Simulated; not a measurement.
## 1T-TaS2 bilayer (AA) in a perpendicular field

Wanted: the out-of-plane response of the 1T-TaS2 bilayer (AA). A positive field points along +c.

Main program and level: unnamed code; plane-wave DFT, r2SCAN-D4, built-in PAW.

Most raw output is cut from this account.

## 1. Set-up

The cell holds 6 atoms: 4 S and 2 Ta. Cell: a = 3.340 Å, b = 3.340 Å, c = 50.976 Å, α = 90.0°, β = 90.0°, γ = 120.0°. Regions: layer 1: 1T-TaS2, 3 atoms (2 S and 1 Ta); layer 2: 1T-TaS2, 3 atoms (2 S and 1 Ta). Vacuum lies along c.

## 2. Relaxing the slab

The starting cell is a guess, so the in-plane lattice and the atoms are relaxed first, with the slab cut off from its images along the normal.

input.yaml reads:

```yaml
crystal:
  lattice:
    - [3.34, 0.0, 0.0]
    - [-1.67, 2.8925248486, 0.0]
    - [0.0, 0.0, 50.9759204895]
  atoms:
    - { symbol: S, position: [0.6666666667, 0.3333333333, 0.4021506586] }
    - { symbol: Ta, position: [0.0, 0.0, 0.4363625004], spin: 1.0 }
    - { symbol: S, position: [0.3333333333, 0.6666666667, 0.4705743421] }
    - { symbol: S, position: [0.6666666667, 0.3333333333, 0.5294256579] }
    - { symbol: Ta, position: [0.0, 0.0, 0.5636374996], spin: 1.0 }
    - { symbol: S, position: [0.3333333333, 0.6666666667, 0.5978493414] }
  periodic: [true, true, false]
magnetization:
  spin_polarized: true
kpoints:
  mp_grid: { grid: [12, 12, 1] }
hamiltonian:
  xc: r2scan
  dispersion: d4
scf:
  occupations: { method: fermi_dirac, width: 0.05 }
  convergence: { dr2_threshold: 1.0e-09 }
relax:
  f_tol: 0.004
  max_steps: 90
  cell: {}
output:
  write_potential: true
  write_density: true
  volumetric_format: npy
```

The run is started by

```sh
$ dft run input.yaml --threads 4 --pin off --max-ram 12288MiB --backend cpu --events-out ev --progress --plain --runs-dir out
```

It took 3.4 min on 4 threads of Intel Xeon Platinum 8488C (Sapphire Rapids), shared host; peak memory 2.3 GiB.

Step by step:

| step | energy less that of the first step (eV) | largest force component (eV/Å) | volume (Å³) |
| --- | --- | --- | --- |
| 1 | 0.0000 | 2.8790 | 492.48 |
| 2 | -1.3018 | 0.3027 | 489.51 |
| 3 | -1.3561 | 0.0318 | 503.95 |
| 4 | -1.3552 | 0.0681 | 502.95 |
| 5 | -1.3599 | 0.0204 | 502.71 |
| 6 | -1.3599 | 0.0405 | 503.06 |
| 7 | -1.3600 | 0.0030 | 502.88 |
| 8 | -1.3601 | 0.0018 | 502.91 |
| 9* | -1.3606 | 0.0017 | 502.91 |

Relaxation steps marked * repeat the geometry before them on a plane-wave basis chosen anew for their cell, so energy and pressure can jump there. Relaxation steps 4, 6 were tried and not accepted.

Forces are held to the 12 operations that the run works with; a distortion that breaks them can't arise in this run.

| cell as run | before | after | change |
| --- | --- | --- | --- |
| a (Å) | 3.340 | 3.375 | +1.1 % |
| b (Å) | 3.340 | 3.375 | +1.1 % |

The atoms that moved most (Å, along periodic axes as changes of fractional coordinates times the final cell, across vacuum about the mean position):

| atom | dx | dy | dz | length |
| --- | --- | --- | --- | --- |
| S6 | 0.000 | 0.000 | -0.461 | 0.461 |
| S1 | 0.000 | 0.000 | 0.461 | 0.461 |
| Ta2 | 0.000 | 0.000 | 0.233 | 0.233 |
| Ta5 | 0.000 | 0.000 | -0.233 | 0.233 |

The relaxed structure:

```cif
data_structure
_symmetry_space_group_name_H-M 'P 1'
_symmetry_Int_Tables_number 1
_cell_length_a 3.3752
_cell_length_b 3.3752
_cell_length_c 50.9759
_cell_angle_alpha 90.000
_cell_angle_beta 90.000
_cell_angle_gamma 120.000
_cell_volume 502.91
loop_
_atom_site_label
_atom_site_type_symbol
_atom_site_fract_x
_atom_site_fract_y
_atom_site_fract_z
_atom_site_occupancy
S1 S 0.66667 0.33333 0.41119 1
Ta2 Ta 0.00000 0.00000 0.44093 1
S3 S 0.33333 0.66667 0.47059 1
S4 S 0.66667 0.33333 0.52941 1
Ta5 Ta 0.00000 0.00000 0.55907 1
S6 S 0.33333 0.66667 0.58881 1
```

This step gave:

```yaml
energy_at_zero_smearing: -23519.4593 eV
```

The lattice constant a goes from 3.340 to 3.375 Å.

## 3. Single point, field 0

A sawtooth potential applies the field, turning back in the middle of the vacuum. With the dipole correction the typed value is the field outside the slab. The induced dipole is small, so the SCF threshold is tight.

The cell differs from the one that the last finished run ended in (c 50.976 → 27.054 Å).

input.yaml reads:

```yaml
crystal:
  lattice:
    - [3.3751814187, 0.0, 0.0]
    - [-1.6875907093, 2.9229928509, 0.0]
    - [0.0, 0.0, 27.054295368]
  atoms:
    - { symbol: S, position: [0.6666666667, 0.3333333333, 0.3326643654] }
    - { symbol: Ta, position: [0.0, 0.0, 0.3886924687] }
    - { symbol: S, position: [0.3333333333, 0.6666666667, 0.4445798765] }
    - { symbol: S, position: [0.6666666667, 0.3333333333, 0.5554201235] }
    - { symbol: Ta, position: [0.0, 0.0, 0.6113075313] }
    - { symbol: S, position: [0.3333333333, 0.6666666667, 0.6673356346] }
kpoints:
  mp_grid: { grid: [18, 18, 1] }
  band_path:
    path: [[0, 0, 0], [0.5, 0, 0], [0.33333333, 0.33333333, 0], [0, 0, 0]]
    npoints: 16
hamiltonian:
  xc: r2scan
  dispersion: d4
scf:
  occupations: { method: fermi_dirac, width: 0.05 }
  convergence: { dr2_threshold: 1.0e-10 }
efield:
  axis: 3
  dipole_correction: true
  ramp_position: 0.97
  ramp_width: 0.06
  amplitude: 0
output:
  dos: { projected: true, e_range: [-6, 5] }
  bader: true
  write_potential: true
  write_density: true
  volumetric_format: npy
  elf: true
```

It took 29 s on 4 threads; peak memory 1.3 GiB.

Numbers from this step:

```
energy at zero smearing   : -23519.4597 eV
work function, upper face : 5.161 eV
dipole along the normal   : -2.63e-8 e·Å
```

Running mean over a fixed 2.6 Å (it still follows the layers) of the planar mean; the ramp of the sawtooth is left out. Electron's electrostatic potential energy less the Fermi level against z:

| z (Å) | electron's electrostatic potential energy less the Fermi level (eV) |
| --- | --- |
| 4 | 5.16 |
| 5 | 5.16 |
| 6 | 5.14 |
| 7 | 4.58 |
| 8 | 0.533 |
| 9 | -5.05 |
| 10 | -10.4 |
| 11 | -10.5 |
| 12 | -5.33 |
| 13 | -0.149 |
| 14 | 0.0106 |
| 15 | -4.92 |
| 16 | -10.4 |
| 17 | -10.5 |
| 18 | -5.46 |
| 19 | 0.263 |
| 20 | 4.48 |
| 21 | 5.14 |
| 22 | 5.16 |
| 23 | 5.16 |

The density of states has structure finer than the step of the table below, so its rows give means over 0.25 eV, whole bins alone (the curve runs from -6 to 1.99 eV). Peaks (eV: height): -5.610: 9.79, -5.450: 11.4, -4.510: 12.9, -4.320: 13.8, -4.260: 21.1, -4.180: 20.0, -2.880: 10.7.

Density of states against energy, zero at the Fermi level; means over each step:

| energy (eV) | density of states (states/eV a cell) |
| --- | --- |
| -5.75 | 3.54 |
| -5.50 | 8.15 |
| -5.25 | 4.76 |
| -5.00 | 3.08 |
| -4.75 | 3.45 |
| -4.50 | 8.26 |
| -4.25 | 12.7 |
| -4.00 | 6.19 |
| -3.75 | 2.67 |
| -3.50 | 3.24 |
| -3.25 | 4.96 |
| -3.00 | 4.92 |
| -2.75 | 4.97 |
| -2.50 | 5.28 |
| -2.25 | 3.22 |
| -2.00 | 2.29 |
| -1.75 | 0.761 |
| -1.50 | 0.518 |
| -1.25 | 0.370 |
| -1.00 | 0.850 |
| -0.75 | 1.63 |
| -0.50 | 1.86 |
| -0.25 | 2.20 |
| 0.00 | 3.21 |
| 0.25 | 3.61 |
| 0.50 | 2.18 |
| 0.75 | 2.24 |
| 1.00 | 2.91 |
| 1.25 | 3.01 |
| 1.50 | 3.05 |
| 1.75 | 3.26 |

Projected DOS per atom over height of the atomic layer and energy from the Fermi level. Layers: S Ta S S Ta S from below.

Ten even steps from '_' (0.04 states/eV) to '@' (1.73 states/eV), each cell a mean:
```
__**____**__
..**....**..
..++....++..
__==____==__
__++____++__
__**____**__
__--____--__
__--____--__
____________
____________
..__....__..
--__----__--
**..****..**
**..++++..**
++..++++..++
::..::::..::
##**####**##
%%@@@@@@@@%%
==--------==
==::----::==
%%++####++%%
::::----::::
```
Columns: height of the atomic layer (Å) from 9 to 18.1 (not evenly spaced); rows upwards: energy from the Fermi level (eV) from -5.96 to 1.96.

The electronic bands at the labelled points (eV, zero at the Fermi level):

| point | band 21 | band 22 | band 23 | band 24 | band 25 | band 26 | band 27 | band 28 |
| --- | --- | --- | --- | --- | --- | --- | --- | --- |
| Γ | -1.07 | -1.07 | -1.01 | -1.01 | 0.05 | 0.05 | 0.06 | 0.06 |
| halfway | -2.56 | -2.35 | -2.27 | -2.15 | -0.55 | -0.41 | 1.59 | 1.60 |
| M | -3.41 | -2.87 | -2.38 | -2.26 | -1.17 | -0.97 | 2.47 | 2.47 |
| halfway | -3.91 | -3.74 | -3.32 | -3.08 | -0.02 | 0.23 | 2.20 | 2.26 |
| K | -3.88 | -3.88 | -3.88 | -3.63 | 1.37 | 1.40 | 1.57 | 1.57 |
| halfway | -3.46 | -3.44 | -2.42 | -2.22 | 0.24 | 0.40 | 0.75 | 0.95 |
| Γ | -1.07 | -1.07 | -1.01 | -1.01 | 0.05 | 0.05 | 0.06 | 0.06 |

ELF in the ca plane at fractional y = 0.000, with atoms of Ta within 0.2 Å of it. It is the smooth field of the valence electrons, not physical close to the nuclei.

Ten even steps from '0' (0.00) to '9' (0.78), each cell a mean:
```
00000000000000000001216847721100000111386584
00000000000000000124533787435431001354258862
00000000000000002468874222378863004788632225
00000000000000014799997423699995016999853258
00000000000000025799998534799995016999963368
00000000000000013689986312589984015899742237
00000000000000001246753455346641002566435533
00000000000000000012324888623210000132278883
00000000000000000001116715821100000011483285
```
Columns run along c (16.0 Å, from fractional 0.06 to 0.66 of the cell), rows up along a (3.4 Å). Atoms in or near the plane, at fractional coordinates: Ta at (0.39, 0.00), Ta at (0.61, 0.00).

Valence density in the ca plane at fractional y = 0.000, with atoms of Ta within 0.2 Å of it. It is the smooth field of the valence electrons, not physical close to the nuclei.

Ten steps, logarithmic in the rise over the least value, from '0' (0.0 e/Å³) to '9' (4.3 e/Å³), each cell a mean:
```
00000000000000000012347999853211001123699996
00000000000000000123346898643321011234578875
00000000000000000124444555444432112344455554
00000000000000001234554434455542113455543344
00000000000000001234554433455542123455543344
00000000000000000234554444455432112445444444
00000000000000000123445677544321112334467765
00000000000000000012347999753211001233589986
00000000000000000012348999853210001123699997
```
Columns run along c (16.0 Å, from fractional 0.06 to 0.66 of the cell), rows up along a (3.4 Å). Atoms in or near the plane, at fractional coordinates: Ta at (0.39, 0.00), Ta at (0.61, 0.00).

Electrostatic potential energy in the ca plane at fractional y = 0.000, with atoms of Ta within 0.2 Å of it. With pseudopotentials it is smooth inside the atoms' cores, unlike the true potential.

Ten even steps from '0' (-59 eV) to '9' (7 eV), each cell a mean:
```
99999999999999999999985100379999999998620015
99999999999999999999986423689999999999753357
99999999999999999999988767889999999999877778
99999999999999999998889888988899999988888888
99999999999999999998889999988899999988899999
99999999999999999999888888888999999988888888
99999999999999999999987655789999999999865568
99999999999999999999985201479999999998731136
99999999999999999999974000378999999998610015
```
Columns run along c (16.0 Å, from fractional 0.06 to 0.66 of the cell; values clipped at the 3rd and 97th percentile), rows up along a (3.4 Å). Atoms in or near the plane, at fractional coordinates: Ta at (0.39, 0.00), Ta at (0.61, 0.00).

The work function of the upper face is 5.16 eV.

## 4. Atoms held, field 0.1 V/Å

input.yaml, as its differences from that of step 3:

```diff
@@ -26,8 +26,6 @@
   dipole_correction: true
-  ramp_position: 0.97
-  ramp_width: 0.06
-  amplitude: 0
+  ramp_position: 0.9538
+  ramp_width: 0.0924
+  amplitude: 0.1
 output:
-  dos: { projected: true, e_range: [-6, 5] }
-  bader: true
   write_potential: true
@@ -35,2 +33 @@
   volumetric_format: npy
-  elf: true
```

Run time: 17 s. Hardware: 4 threads; peak memory 1.3 GiB; 64 s of CPU time.

The dipole is 0.0594 e·Å.

## 5. Atoms held, field -0.1 V/Å

input.yaml, as its differences from that of step 4:

```diff
@@ -28,3 +28,3 @@
   ramp_width: 0.0924
-  amplitude: 0.1
+  amplitude: -0.1
 output:
```

Elapsed: 16 s, on 4 threads; peak memory 1.3 GiB.

The dipole is -0.0594 e·Å.

## 6. Atoms held, field 0.5 V/Å

input.yaml, as its differences from that of step 5:

```diff
@@ -26,5 +26,5 @@
   dipole_correction: true
-  ramp_position: 0.9538
-  ramp_width: 0.0924
-  amplitude: -0.1
+  ramp_position: 0.8934
+  ramp_width: 0.2132
+  amplitude: 0.5
 output:
```

It took 20 s on 4 threads; peak memory 1.3 GiB; 77 s of CPU time.

The dipole is 0.297 e·Å.

## 7. Single point, field -0.3 V/Å

input.yaml, as its differences from that of step 6:

```diff
@@ -26,6 +26,8 @@
   dipole_correction: true
-  ramp_position: 0.8934
-  ramp_width: 0.2132
-  amplitude: 0.5
+  ramp_position: 0.9511
+  ramp_width: 0.0977
+  amplitude: -0.3
 output:
+  dos: { projected: true, e_range: [-6, 5] }
+  bader: true
   write_potential: true
@@ -33 +35,2 @@
   volumetric_format: npy
+  elf: true
```

Elapsed: 30 s, on 4 threads; peak memory 1.3 GiB; 2 min of CPU time.

The dipole is -0.178 e·Å.

## 8. Response, atoms held

This step: plane-wave DFT, r2SCAN-D4, built-in PAW; response to a field along the normal, atoms held.

The dipoles give the slope, and the difference of two potentials shows where the field is screened.

This step gave:

| Property | Result |
| --- | --- |
| equivalent conductor thickness p/(ε₀AE) | 10.90 Å |
| distance between the outer atoms | 9.054 Å |

Dipole of the cell against applied field:

| applied field (V/Å) | dipole of the cell (e·Å) |
| --- | --- |
| -0.300 | -0.178 |
| -0.100 | -0.0594 |
| 0.000 | 0 |
| 0.100 | 0.0594 |
| 0.500 | 0.297 |

Local field over the applied field, running mean. From the potentials at -0.1 and 0.1 V/Å; running mean over 2.5 Å. Local field over applied field against z:

z (Å), local field over applied field and a bar from the least value:
```
      4.5      0.999 ##############################
      5.0      0.998 ##############################
      5.5      0.993 ##############################
      6.0      0.978 #############################
      6.5      0.936 ############################
      7.0      0.840 #########################
      7.5      0.688 #####################
      8.0      0.514 ###############
      8.5      0.335 ##########
      9.0      0.184 ######
      9.5      0.089 ###
     10.0      0.047 ##
     10.5      0.027 #
     11.0      0.019 #
     11.5      0.012 
     12.0      0.002 
     12.5     -0.002 
     13.0     -0.003 
     13.5     -0.002 
     14.0     -0.003 
     14.5     -0.003 
     15.0      0.001 
     15.5      0.011 
     16.0      0.019 #
     16.5      0.026 #
     17.0      0.045 #
     17.5      0.083 ###
     18.0      0.170 #####
     18.5      0.317 ##########
     19.0      0.495 ###############
     19.5      0.670 ####################
     20.0      0.826 #########################
     20.5      0.928 ############################
     21.0      0.975 #############################
     21.5      0.992 ##############################
     22.0      0.998 ##############################
     22.5      0.999 ##############################
```

Electrons, planar mean, per unit field. Induced electron density against z:

z (Å), induced electron density (e/Å³ per V/Å) and a bar from the least value:
```
        5    0.00001 ###############
        6    0.00009 ###############
        7    0.00089 ###################
        8    0.00365 ##############################
        9    0.00083 ##################
       10   -0.00068 ############
       11    0.00020 ################
       12    0.00007 ###############
       13   -0.00008 ###############
       14    0.00007 ###############
       15   -0.00005 ###############
       16   -0.00023 ##############
       17    0.00069 ##################
       18   -0.00086 ############
       19   -0.00368 
       20   -0.00099 ###########
       21   -0.00010 ###############
       22   -0.00001 ###############
```

By hand: between -0.1 and 0.1 V/Å the dipole changes by 0.1188 e·Å, a slope of 0.5942 e·Å²/V. A perfect conductor of thickness t has p = ε₀AEt, so t = 180.95 × 0.5942 / 9.866 = 10.90 Å (e/ε₀ = 180.95 V·Å, A in Å²).

The induced dipole is that of a conductor 10.90 Å thick.

## 9. Varying the input: scf.lower_state_search = "off"

This step: plane-wave DFT, r2SCAN-D4, built-in PAW.

A run with a changed input: it repeats the earlier run at 0.1 V/Å with scf.lower_state_search to off.

input.yaml, as its differences from that of step 7:

```diff
@@ -23,2 +23,3 @@
   convergence: { dr2_threshold: 1.0e-10 }
+  lower_state_search: "off"
 efield:
@@ -26,8 +27,6 @@
   dipole_correction: true
-  ramp_position: 0.9511
-  ramp_width: 0.0977
-  amplitude: -0.3
+  ramp_position: 0.9538
+  ramp_width: 0.0924
+  amplitude: 0.1
 output:
-  dos: { projected: true, e_range: [-6, 5] }
-  bader: true
   write_potential: true
@@ -35,2 +34 @@
   volumetric_format: npy
-  elf: true
```

Run time: 17 s. Hardware: 4 threads; peak memory 1.3 GiB; 67 s of CPU time.

Numbers from this step:

```yaml
energy_at_zero_smearing: -23519.4626 eV
dipole_along_the_normal: 0.05942 e·Å
```

The electronic bands at the labelled points (eV, zero at the Fermi level):

| point | band 21 | band 22 | band 23 | band 24 | band 25 | band 26 | band 27 | band 28 |
| --- | --- | --- | --- | --- | --- | --- | --- | --- |
| Γ | -1.07 | -1.07 | -1.01 | -1.01 | 0.05 | 0.05 | 0.06 | 0.06 |
| halfway | -2.56 | -2.35 | -2.27 | -2.15 | -0.55 | -0.41 | 1.59 | 1.60 |
| M | -3.41 | -2.87 | -2.38 | -2.26 | -1.17 | -0.97 | 2.47 | 2.47 |
| halfway | -3.91 | -3.74 | -3.32 | -3.08 | -0.02 | 0.23 | 2.20 | 2.26 |
| K | -3.89 | -3.88 | -3.87 | -3.63 | 1.37 | 1.40 | 1.57 | 1.57 |
| halfway | -3.46 | -3.44 | -2.42 | -2.22 | 0.24 | 0.40 | 0.75 | 0.95 |
| Γ | -1.07 | -1.07 | -1.01 | -1.01 | 0.05 | 0.05 | 0.06 | 0.06 |

| quantity | this run | earlier run | difference |
| --- | --- | --- | --- |
| dipole along the normal (e·Å) | 0.05942 | 0.05942 | 0 |

The dipole moves by under 0.5 % or 5e-5 e·Å.

Of the bands kept, 2 cross the Fermi level on this path.

## 10. The same run with other settings: crystal.symmetry = {"detect": false}

Another changed input: it repeats the earlier run at 0.1 V/Å with crystal.symmetry to detect: false.

input.yaml, as its differences from that of step 9:

```diff
@@ -12,2 +12,3 @@
     - { symbol: S, position: [0.3333333333, 0.6666666667, 0.6673356346] }
+  symmetry: { detect: false }
 kpoints:
@@ -23,3 +24,2 @@
   convergence: { dr2_threshold: 1.0e-10 }
-  lower_state_search: "off"
 efield:
```

The job ended after 56 s (4 threads; peak memory 2.4 GiB).

Electronic bands along the path, in eV, zero at the Fermi level:

(Unchanged from step 9.)

| quantity | this run | earlier run | difference |
| --- | --- | --- | --- |
| dipole along the normal (e·Å) | 0.05942 | 0.05942 | -2.4e-7 |

The dipole moves by under 0.5 % or 5e-5 e·Å.

Of the bands kept, 2 cross the Fermi level on this path.

## 11. Results

```
gap without field                          : none
work function, upper face                  : 5.16 eV
equivalent conductor thickness, atoms held : 10.9 Å
```

What this shows: The induced dipole equals that of a perfect conductor 10.90 Å thick, while the outer atoms lie 9.05 Å apart. There is no gap over 0.03 eV, with or without the field. The first relaxation ran with spin and lost its moment, and the later runs have none; other magnetic states were not tried. Spin-orbit coupling is left out, which matters for the bands of elements this heavy.

[Logs are printed without paths, hosts, clocks, repeated set-up lines and the standing remarks that a program may print on its own settings, such as how far it seeks lower states.]

[Hosts, paths, dates, database ids (printed as entryN), source tags and the programs' standing remarks are cut or masked in the printed files.]

[Maps of the electrostatic potential energy from the program leave out the sawtooth potential of an applied field or a dipole correction, so their vacuum need not be flat; planar profiles and work functions include it.]
